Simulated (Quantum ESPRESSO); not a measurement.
# Energy and gap at +3 % biaxial strain: blue phosphorene, 1 layer

How the rows were computed: Quantum ESPRESSO 7.5 driven by ASE, PBE, GBRV ultrasoft, ESM (bc1); atomic heights clamped; cell area 9.314 Å² at zero strain.

```tsv
strain (%)	energy (meV a cell)	gap on the mesh (eV)
−3	53.39	1.857
−1.5	13.08	1.970
0	0.00	1.940
+1.5	11.25	1.882
```

One more run was made and is withheld. What are energy and gap at +3 %, and how stiff is the sheet?

**Worked estimate.** About zero, E'' = (13.08 + 11.25 − 2 × 0.00)/1.5² = 10.81 meV per %² and E' = (11.25 − 13.08)/3 = −0.61 meV per %. With E = A K ε², where K = (C11 + C22)/2 + C12 (C11 + C12 for a hexagonal sheet), K = 10.81 × 10/(2 × 9.314) × 16.02 = 93 N/m. The parabola gives E(+3 %) = 0.00 + 3 × (−0.61) + 4.5 × 10.81 = 46.8 meV. Continuing the last slope, the gap is 2 × 1.882 − 1.940 = 1.824 eV.

**Check.** E = 44.2 meV and the gap 1.818 eV. The parabola misses by +2.6 meV, too high, since bonds soften under tension. The gap's line misses by +0.006 eV.

**Limits.** Clamped heights stiffen sheets with several planes. Semilocal gap, no spin-orbit coupling.

Cost of the run (Quantum ESPRESSO, whole script of 5 runs, PBE, P, k-mesh 12×12×1, cutoff 40 Ry): 96 s of wall time on 2 MPI ranks of Intel Xeon Platinum 8488C (Sapphire Rapids), shared host.

[Logs are printed without paths, hosts, clocks, repeated set-up lines and the standing remarks that a program may print on its own settings, such as how far it seeks lower states.]
